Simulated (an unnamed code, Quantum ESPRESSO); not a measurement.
# MgAgI3 (Pm-3m): zone-centre phonons, part 2 of 3

Which modes does MgAgI3 (Pm-3m) have at the zone centre?

Quantum ESPRESSO 8.0 development, patched; DFT LDA, scalar-relativistic, plane waves, PseudoDojo norm-conserving pseudopotentials.

So far. Step 2 (A probe with smearing): No gap opens on this mesh, so smearing is kept; the start stands at -1.8 GPa. Step 4 (Ground state): The cell stands at -0.009 GPa, close enough for phonons. The relaxed cell has a = 5.527 Å (conventional setting).

The structure was built from a prototype and need not be the compound's stable phase.

### Step 5. Zone-centre response

At q = 0 one unit cell holds all displacements; symmetry groups them into irreducible representations that are solved one by one. With smeared occupations no response to a homogeneous field can be asked.

The input, ph.in:

```
phonons
&inputph
   prefix = 'x'
   outdir = './tmp'
   fildyn = 'g.dyn'
   tr2_ph = 1.0d-18
   alpha_mix(1) = 0.4
   nmix_ph = 8
/
0.000000000000 0.000000000000 0.000000000000
```

Started as:

```sh
> OMP_NUM_THREADS=1 mpirun -n 4 ph.x -nk 4 -in ph.in > ph.out
```

Log:

```text
[banners, grids, parts of the stress and lines that vanish by symmetry left out]
[banner, memory and clock lines left out]
Program PHONON v.8.0dev

     Dynamical matrices for q-points given in input
     (   1q-points):
       N         xq(1)         xq(2)         xq(3)
       1   0.000000000   0.000000000   0.000000000

     ./tmp/x.save/

     IMPORTANT: XC functional enforced from input :
     Exchange-correlation= PW
                           (   1   4   0   0   0   0   0)
     Any further DFT definition will be discarded
     Please, verify this is what you really want

     G-vector sticks info

     Reading collected, re-writing distributed wavefunctions in ./tmp/

     Number and degeneracy of irreps per q-point
       N         xq(1)         xq(2)         xq(3)   N irreps
       1   0.000000000   0.000000000   0.000000000       5
        3   3   3   3   3

     Calculation of q =    0.0000000   0.0000000   0.0000000

     phonons

     bravais-lattice index     =            0
     lattice parameter (alat)  =      10.4436  a.u.
     unit-cell volume          =    1139.0678 (a.u.)^3
     number of atoms/cell      =            5
     number of atomic types    =            3
     kinetic-energy cut-off    =      86.0000  Ry
     charge density cut-off    =     344.0000  Ry
     convergence threshold     =      1.0E-18
     beta                      =       0.4000
     number of iterations used =            8
     Exchange-correlation= PW
                           (   1   4   0   0   0   0   0)

     celldm(1)=   10.44359  celldm(2)=    0.00000  celldm(3)=    0.00000
     celldm(4)=    0.00000  celldm(5)=    0.00000  celldm(6)=    0.00000

     crystal axes: (cart. coord. in units of alat)
               a(1) = (  1.0000  0.0000  0.0000 )
               a(2) = (  0.0000  1.0000  0.0000 )
               a(3) = (  0.0000  0.0000  1.0000 )

     reciprocal axes: (cart. coord. in units 2 pi/alat)
               b(1) = (  1.0000  0.0000  0.0000 )
               b(2) = (  0.0000  1.0000  0.0000 )
               b(3) = (  0.0000  0.0000  1.0000 )

     Atoms inside the unit cell:

     Cartesian axes

     site n.  atom      mass           positions (alat units)
        1  Ag    107.8682   tau(    1) = (    0.00000    0.00000    0.00000  )
        2  Mg     24.3050   tau(    2) = (    0.50000    0.50000    0.50000  )
        3  I     126.9045   tau(    3) = (    0.50000    0.50000    0.00000  )
        4  I     126.9045   tau(    4) = (    0.50000    0.00000    0.50000  )
        5  I     126.9045   tau(    5) = (    0.00000    0.50000    0.50000  )

     Computing dynamical matrix for
                    q = (   0.0000000   0.0000000   0.0000000 )

     49 Sym.Ops. (with q -> -q+G )

     G cutoff =  950.3825  ( 122969 G-vectors)     FFT grid: ( 64, 64, 64)

     number of k points=    20  Marzari-Vanderbilt smearing, width (Ry)=  0.0200
                       cart. coord. in units 2pi/alat
        k(    1) = (   0.0000000   0.0000000   0.0000000), wk =   0.0092593
        k(    2) = (   0.0000000   0.0000000   0.1666667), wk =   0.0555556
        k(    3) = (   0.0000000   0.0000000   0.3333333), wk =   0.0555556
        [... further k-points left out ...]

     PseudoPot. # 1 for Ag read from file:
     ./pseudo/Ag.upf
     Pseudo is Norm-conserving + core correction, Zval = 19.0
     Using radial grid of 1484 points,  6 beta functions with:
                l(1) =   0
                l(2) =   0
                l(3) =   1
                l(4) =   1
                l(5) =   2
                l(6) =   2

     PseudoPot. # 2 for Mg read from file:
     ./pseudo/Mg.upf
     Pseudo is Norm-conserving, Zval = 10.0
     Using radial grid of 1510 points,  4 beta functions with:
                l(1) =   0
                l(2) =   0
                l(3) =   1
                l(4) =   1

     PseudoPot. # 3 for I  read from file:
     ./pseudo/I.upf
     Pseudo is Norm-conserving + core correction, Zval =  7.0
     Using radial grid of 1182 points,  6 beta functions with:
                l(1) =   0
                l(2) =   0
                l(3) =   1
                l(4) =   1
                l(5) =   2
                l(6) =   2

     Mode symmetry, O_h (m-3m)  point group:

     Atomic displacements:
     There are    5 irreducible representations

     Representation     1      3 modes -  To be done

     Representation     2      3 modes -  To be done

     Representation     3      3 modes -  To be done

     Representation     4      3 modes -  To be done

     Representation     5      3 modes -  To be done

     Alpha used in Ewald sum =   2.8000

     Representation #   1 modes #   1   2   3

     Self-consistent Calculation

     The passes end when |ddv_scf|^2 is under  2.1E-20 (on this mesh; tr2_ph alone asks  1.0E-18)
      iter #   1   av.it.:   6.1
      thresh= 1.000E-02 alpha_mix =  0.400 |ddv_scf|^2 =  3.172E-08
      iter #   2   av.it.:  15.8
      thresh= 1.781E-05 alpha_mix =  0.400 |ddv_scf|^2 =  8.714E-10
      iter #   3   av.it.:  16.4
      thresh= 2.952E-06 alpha_mix =  0.400 |ddv_scf|^2 =  6.285E-11
      iter #   4   av.it.:  16.6
      thresh= 7.928E-07 alpha_mix =  0.400 |ddv_scf|^2 =  5.961E-12
      iter #   5   av.it.:  17.0
      thresh= 2.442E-07 alpha_mix =  0.400 |ddv_scf|^2 =  8.479E-14
      iter #   6   av.it.:  17.7
      thresh= 2.912E-08 alpha_mix =  0.400 |ddv_scf|^2 =  4.981E-15
      iter #   7   av.it.:  17.1
      thresh= 7.058E-09 alpha_mix =  0.400 |ddv_scf|^2 =  1.807E-16
      iter #   8   av.it.:  17.4
      thresh= 1.344E-09 alpha_mix =  0.400 |ddv_scf|^2 =  1.445E-17
      iter #   9   av.it.:  17.1
      thresh= 3.802E-10 alpha_mix =  0.400 |ddv_scf|^2 =  1.775E-19
      iter #  10   av.it.:  17.3
      thresh= 4.213E-11 alpha_mix =  0.400 |ddv_scf|^2 =  4.132E-21

     End of self-consistent calculation

     Convergence has been achieved

     Representation #   2 modes #   4   5   6

     Self-consistent Calculation

     The passes end when |ddv_scf|^2 is under  2.1E-20 (on this mesh; tr2_ph alone asks  1.0E-18)
      iter #   1   av.it.:   7.1
      thresh= 1.000E-02 alpha_mix =  0.400 |ddv_scf|^2 =  3.457E-07
      iter #   2   av.it.:  15.2
      thresh= 5.880E-05 alpha_mix =  0.400 |ddv_scf|^2 =  2.283E-08
      iter #   3   av.it.:  15.8
      thresh= 1.511E-05 alpha_mix =  0.400 |ddv_scf|^2 =  3.611E-09
      iter #   4   av.it.:  15.4
      thresh= 6.009E-06 alpha_mix =  0.400 |ddv_scf|^2 =  8.338E-11
[...]
End of self-consistent calculation

     Convergence has been achieved

     Representation #   3 modes #   7   8   9

     Self-consistent Calculation

     The passes end when |ddv_scf|^2 is under  2.1E-20 (on this mesh; tr2_ph alone asks  1.0E-18)
[...]
End of self-consistent calculation

     Convergence has been achieved

     Representation #   4 modes #  10  11  12

     Self-consistent Calculation

     The passes end when |ddv_scf|^2 is under  2.1E-20 (on this mesh; tr2_ph alone asks  1.0E-18)
[...]
End of self-consistent calculation

     Convergence has been achieved

     Representation #   5 modes #  13  14  15

     Self-consistent Calculation

     The passes end when |ddv_scf|^2 is under  2.1E-20 (on this mesh; tr2_ph alone asks  1.0E-18)
[...]
iter #   3   av.it.:  15.6
      thresh= 2.666E-06 alpha_mix =  0.400 |ddv_scf|^2 =  2.495E-11
      iter #   4   av.it.:  16.3
      thresh= 4.995E-07 alpha_mix =  0.400 |ddv_scf|^2 =  5.422E-14
      iter #   5   av.it.:  16.1
      thresh= 2.328E-08 alpha_mix =  0.400 |ddv_scf|^2 =  1.180E-14
      iter #   6   av.it.:  16.6
      thresh= 1.086E-08 alpha_mix =  0.400 |ddv_scf|^2 =  8.078E-17
      iter #   7   av.it.:  16.3
      thresh= 8.988E-10 alpha_mix =  0.400 |ddv_scf|^2 =  2.760E-19
      iter #   8   av.it.:  15.4
      thresh= 5.253E-11 alpha_mix =  0.400 |ddv_scf|^2 =  4.835E-20
      iter #   9   av.it.:  17.2
      thresh= 2.199E-11 alpha_mix =  0.400 |ddv_scf|^2 =  2.152E-22

     End of self-consistent calculation

     Convergence has been achieved

     Number of q in the star =    1
     List of q in the star:
          1   0.000000000   0.000000000   0.000000000

     Diagonalizing the dynamical matrix

     q = (    0.000000000   0.000000000   0.000000000 )

 **************************************************************************
     freq (    1) =      -2.282438 [THz] =     -76.133940 [cm-1]
     freq (    2) =      -2.282438 [THz] =     -76.133940 [cm-1]
     freq (    3) =      -2.282438 [THz] =     -76.133940 [cm-1]
     freq (    4) =      -2.122036 [THz] =     -70.783495 [cm-1]
     freq (    5) =      -2.122036 [THz] =     -70.783495 [cm-1]
     freq (    6) =      -2.122036 [THz] =     -70.783495 [cm-1]
     freq (    7) =       0.112508 [THz] =       3.752858 [cm-1]
     freq (    8) =       0.112508 [THz] =       3.752858 [cm-1]
     freq (    9) =       0.112508 [THz] =       3.752858 [cm-1]
     freq (   10) =       1.413107 [THz] =      47.136162 [cm-1]
     freq (   11) =       1.413107 [THz] =      47.136162 [cm-1]
     freq (   12) =       1.413107 [THz] =      47.136162 [cm-1]
     freq (   13) =       7.029842 [THz] =     234.490286 [cm-1]
     freq (   14) =       7.029842 [THz] =     234.490286 [cm-1]
     freq (   15) =       7.029842 [THz] =     234.490286 [cm-1]
 **************************************************************************

     Mode symmetry, O_h (m-3m)  point group:

     freq (   1-   3) =        -76.1  [cm-1]   --> T_1u G_15  G_4- I
     freq (   4-   6) =        -70.8  [cm-1]   --> T_2u G_25  G_5-
     freq (   7-   9) =          3.8  [cm-1]   --> T_1u G_15  G_4- I
     freq (  10-  12) =         47.1  [cm-1]   --> T_1u G_15  G_4- I
     freq (  13-  15) =        234.5  [cm-1]   --> T_1u G_15  G_4- I
```

Read from the output:

```
largest acoustic frequency at the zone centre before the sum rule : 3.75 cm⁻¹
highest optical zone-centre mode (no LO-TO term)                  : 234.5 cm⁻¹
lowest optical zone-centre mode                                   : -76.13 cm⁻¹
```

The acoustic modes at Γ come out as far as 3.8 cm⁻¹ from zero, where they should vanish, a small numerical error. The lowest optical mode is imaginary, 76i cm⁻¹, an instability at this level and on this k mesh.

### Step 6. Zone-centre analysis

A rigid shift of the crystal must cost nothing, but grids and finite bases break this; the acoustic sum rule is imposed before the matrix is diagonalised again.

The input, dynmat.in:

```
&input
   fildyn = 'g.dyn'
   asr = 'simple'
   fileig = 'dynmat.eig'
/
```

Started as:

```sh
> dynmat.x -in dynmat.in > dynmat.out
```

Log:

```text
[banner, memory and clock lines left out]
Program DYNMAT v.8.0dev

     Reading Dynamical Matrix from file g.dyn
     ...Force constants read
     ...epsilon and Z* not read (not found on file)
     A direction for q was not specified:TO-LO splitting will be absent

     Polarizability (A^3 units)
     multiply by 1.000000 for Clausius-Mossotti correction (not under assume_isolated = 'mt')
         0.000000    0.000000    0.000000
         0.000000    0.000000    0.000000
         0.000000    0.000000    0.000000

     IR activities are in (D/A)^2/amu units

# mode   [cm-1]    [THz]      IR
    1    -76.11   -2.2818    0.0000
    2    -76.11   -2.2818    0.0000
    3    -76.11   -2.2818    0.0000
    4    -70.79   -2.1221    0.0000
    5    -70.79   -2.1221    0.0000
    6    -70.79   -2.1221    0.0000
    7     -0.00   -0.0000    0.0000
    8     -0.00   -0.0000    0.0000
    9     -0.00   -0.0000    0.0000
   10     46.33    1.3891    0.0000
   11     46.33    1.3891    0.0000
   12     46.33    1.3891    0.0000
   13    233.97    7.0144    0.0000
   14    233.97    7.0144    0.0000
   15    233.97    7.0144    0.0000

[end of the log left out, with the tail of the file of modes that dynmat.x writes under the same name]
```

Read from the output:

| Property | Result |
| --- | --- |
| highest optical zone-centre mode (no LO-TO term) | 234.0 cm⁻¹ |
| lowest optical zone-centre mode | -76.11 cm⁻¹ |

Unit eigenvectors of the mass-weighted matrix after the sum rule; no LO-TO term. The modes at Γ (shares of kinetic energy by element, %) (negative means imaginary):

| mode | frequency (cm⁻¹) | Ag % | Mg % | I % |
| --- | --- | --- | --- | --- |
| 1 | -76.1 | 73 | 0 | 27 |
| 2 | -76.1 | 73 | 0 | 27 |
| 3 | -76.1 | 73 | 0 | 27 |
| 4 | -70.8 | 0 | 0 | 100 |
| 5 | -70.8 | 0 | 0 | 100 |
| 6 | -70.8 | 0 | 0 | 100 |
| 7 | 0.0 | 21 | 5 | 74 |
| 8 | 0.0 | 21 | 5 | 74 |
| 9 | 0.0 | 21 | 5 | 74 |
| 10 | 46.3 | 6 | 23 | 71 |
| 11 | 46.3 | 6 | 23 | 71 |
| 12 | 46.3 | 6 | 23 | 71 |
| 13 | 234.0 | 0 | 73 | 27 |
| 14 | 234.0 | 0 | 73 | 27 |
| 15 | 234.0 | 0 | 73 | 27 |

Displacements in mode 2 (-76.1 cm⁻¹), the largest set to 1:
```
Ag1  0.00 -0.03  1.00
Mg2  0.00  0.00  0.05
I3   0.00  0.01 -0.07
I4   0.00  0.00 -0.40
I5   0.00  0.01 -0.40
```

Displacements in mode 13 (234.0 cm⁻¹), the largest set to 1:
```
Ag1  0.00  0.00  0.00
Mg2  0.00  0.00  1.00
I3   0.00  0.00 -0.26
I4   0.00  0.00  0.04
I5   0.00  0.00  0.04
```

The rule also moves an optical mode by 0.8 cm⁻¹.

### Step 7. Sum rules set otherwise: a sum rule for molecules or wires on a crystal

This rule also removes rotations, which suits molecules and not a crystal; it is tried to see the harm.

The input, dynmat.in:

```
&input
   fildyn = 'g.dyn'
   asr = 'zero-dim'
   fileig = 'dynmat.eig'
/
```

Started as:

```sh
> dynmat.x -in dynmat.in > dynmat.out
```

Log:

```text
[banner, memory and clock lines left out]
Program DYNMAT v.8.0dev

     Reading Dynamical Matrix from file g.dyn
     ...Force constants read
     ...epsilon and Z* not read (not found on file)
     Warning: this looks like a crystal, not a molecule in a box: use asr = 'crystal'
     Acoustic Sum Rule: || Z*(ASR) - Z*(orig)|| =    0.000000E+00
     Acoustic Sum Rule: ||dyn(ASR) - dyn(orig)||=    1.047866E-01
     A direction for q was not specified:TO-LO splitting will be absent

     Polarizability (A^3 units)
     multiply by 1.000000 for Clausius-Mossotti correction (not under assume_isolated = 'mt')
         0.000000    0.000000    0.000000
         0.000000    0.000000    0.000000
         0.000000    0.000000    0.000000

     IR activities are in (D/A)^2/amu units

# mode   [cm-1]    [THz]      IR
    1    -76.13   -2.2824    0.0000
    2    -73.37   -2.1995    0.0000
    3    -73.37   -2.1995    0.0000
    4    -56.94   -1.7069    0.0000
    5    -56.94   -1.7069    0.0000
    6     -0.00   -0.0000    0.0000
    7     -0.00   -0.0000    0.0000
    8      0.00    0.0000    0.0000
    9      0.00    0.0000    0.0000
   10      0.00    0.0000    0.0000
   11      0.00    0.0000    0.0000
   12     46.90    1.4061    0.0000
   13    234.34    7.0252    0.0000
   14    245.21    7.3512    0.0000
   15    245.21    7.3512    0.0000

[end of the log left out, with the tail of the file of modes that dynmat.x writes under the same name]
```

The run ended normally, but on settings that are not sound.

The fault: a sum rule for molecules or wires on a crystal; 3 optical modes are projected out to zero frequency, as if they were rotations.

For a crystal the rule has to be 'simple' or 'crystal'.

Zone-centre frequencies as printed; negative means imaginary. Modes:

| mode | frequency (cm⁻¹) |
| --- | --- |
| 1 | -76.13 |
| 2 | -73.37 |
| 3 | -73.37 |
| 4 | -56.94 |
| 5 | -56.94 |
| 6 | 0 |
| 7 | 0 |
| 8 | 0 |
| 9 | 0 |
| 10 | 0 |
| 11 | 0 |
| 12 | 46.9 |
| 13 | 234.3 |
| 14 | 245.2 |
| 15 | 245.2 |

### Step 8. Sum rules set otherwise (asr no)

Without the rule the raw error of the acoustic modes shows.

The input, dynmat.in:

```
&input
   fildyn = 'g.dyn'
   asr = 'no'
   fileig = 'dynmat.eig'
/
```

Started as:

```sh
> dynmat.x -in dynmat.in > dynmat.out
```

Log:

```text
[banner, memory and clock lines left out]
Program DYNMAT v.8.0dev

     Reading Dynamical Matrix from file g.dyn
     ...Force constants read
     ...epsilon and Z* not read (not found on file)
     A direction for q was not specified:TO-LO splitting will be absent

     Polarizability (A^3 units)
     multiply by 1.000000 for Clausius-Mossotti correction (not under assume_isolated = 'mt')
         0.000000    0.000000    0.000000
         0.000000    0.000000    0.000000
         0.000000    0.000000    0.000000

     IR activities are in (D/A)^2/amu units

# mode   [cm-1]    [THz]      IR
    1    -76.13   -2.2824    0.0000
    2    -76.13   -2.2824    0.0000
    3    -76.13   -2.2824    0.0000
    4    -70.78   -2.1220    0.0000
    5    -70.78   -2.1220    0.0000
    6    -70.78   -2.1220    0.0000
    7      3.75    0.1125    0.0000
    8      3.75    0.1125    0.0000
    9      3.75    0.1125    0.0000
   10     47.14    1.4131    0.0000
   11     47.14    1.4131    0.0000
   12     47.14    1.4131    0.0000
   13    234.49    7.0298    0.0000
   14    234.49    7.0298    0.0000
   15    234.49    7.0298    0.0000

[end of the log left out, with the tail of the file of modes that dynmat.x writes under the same name]
```

This step gave:

```yaml
highest_optical_zone_centre_mode_no_lo_to_term: 234.5 cm⁻¹
lowest_optical_zone_centre_mode: -76.13 cm⁻¹
```

Zone-centre frequencies as printed; negative means imaginary. Modes:

| mode | frequency (cm⁻¹) |
| --- | --- |
| 1 | -76.13 |
| 2 | -76.13 |
| 3 | -76.13 |
| 4 | -70.78 |
| 5 | -70.78 |
| 6 | -70.78 |
| 7 | 3.75 |
| 8 | 3.75 |
| 9 | 3.75 |
| 10 | 47.14 |
| 11 | 47.14 |
| 12 | 47.14 |
| 13 | 234.5 |
| 14 | 234.5 |
| 15 | 234.5 |

Against the first rule no mode moves by more than 3.8 cm⁻¹.

[end of part 2 of 3]

[Host names and launcher messages were left out of these logs when they were recorded.]

[Logs are printed without paths, hosts, clocks, repeated set-up lines and the standing remarks that a program may print on its own settings, such as how far it seeks lower states.]

[Hosts, paths, dates, database ids (printed as entryN), source tags and the programs' standing remarks are cut or masked in the printed files.]
